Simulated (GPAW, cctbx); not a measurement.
# What do these deviations say about the bonding?

Ti4CN3, Pm-3m (no. 221), a = 4.2705 Å, b = 4.2705 Å, c = 4.2705 Å, α = 90.00°, β = 90.00°, γ = 90.00°.

| atom | mult. | x | y | z |
| --- | --- | --- | --- | --- |
| Ti1 | 3 | 1/2 | 0 | 1/2 |
| Ti2 | 1 | 0 | 0 | 0 |
| N1 | 3 | 0 | 0 | 1/2 |
| C1 | 1 | 1/2 | 1/2 | 1/2 |

The cell is our own: ordered rocksalt alloy in the eight-atom cube, 3 of 4 C sites given to N.

Absolute values of the static structure factors of the conventional cell from DFT (PBE, GPAW) against free spherical atoms, in electrons:

| hkl | d (Å) | free atoms | crystal |
| --- | --- | --- | --- |
| 010 | 4.271 | 1.07 | 0.95 |
| 011 | 3.020 | 1.04 | 0.97 |
| 111 | 2.466 | 46.61 | 45.21 |
| 020 | 2.135 | 75.14 | 75.66 |
| 021 | 1.910 | 0.83 | 0.88 |
| 121 | 1.743 | 0.75 | 0.82 |
| 022 | 1.510 | 60.64 | 60.47 |
| 122 | 1.423 | 0.57 | 0.61 |
| 030 | 1.423 | 0.57 | 0.55 |
| 031 | 1.351 | 0.52 | 0.51 |

**Question.** Which way does charge move, and which reflections show it best?

Project each element's phase sum on the total phase. At low angle |F| should rise if density moves to atoms that scatter in phase and fall if it moves to atoms that scatter against it.

| hkl | Ti in phase | N in phase | C in phase | change (e) | (%) |
| --- | --- | --- | --- | --- | --- |
| 010 | 0.0 | +1.0 | -1.0 | -0.11 | -10.5 |
| 011 | 0.0 | +1.0 | -1.0 | -0.06 | -6.1 |
| 111 | +4.0 | -3.0 | -1.0 | -1.41 | -3.0 |
| 020 | +4.0 | +3.0 | +1.0 | +0.52 | +0.7 |
| 021 | 0.0 | +1.0 | -1.0 | +0.06 | +6.7 |
| 121 | 0.0 | +1.0 | -1.0 | +0.07 | +9.2 |
| 022 | +4.0 | +3.0 | +1.0 | -0.18 | -0.3 |
| 122 | 0.0 | +1.0 | -1.0 | +0.04 | +6.8 |

Low-angle reflections that set elements apart and change by more than 0.05 e: 010, 011, 111, 021 and 121. The real-space density gives Voronoi charges Ti +0.40, N -0.37, C -0.49 e. The signs that these charges predict hold for 010, 011 and 111 and fail for 021 and 121, so the simple rule can't give the direction here. The reflections see the density near the nuclei and the atoms' change of size and shape; Voronoi cells count what crosses the midplanes.

What the underlying runs cost (Ti4CN3), on shared hosts:

| program | run | level | atoms | k-mesh | cutoff | hardware | wall time |
| --- | --- | --- | --- | --- | --- | --- | --- |
| GPAW | relaxation | PBE | 8 | 5×5×5 | 900 eV | 4 MPI ranks of Arm Neoverse V2 | 42 s |
| GPAW | SCF and density | PBE | 8 | 7×7×7 | 600 eV | 4 MPI ranks of Arm Neoverse V2 | 23 s |
| cctbx | structure factors | – | – | – | – | 1 thread of Arm Neoverse V2 | 0.29 s |

Each time is that of one step. Some steps read the files of earlier runs, which need not all be listed here.
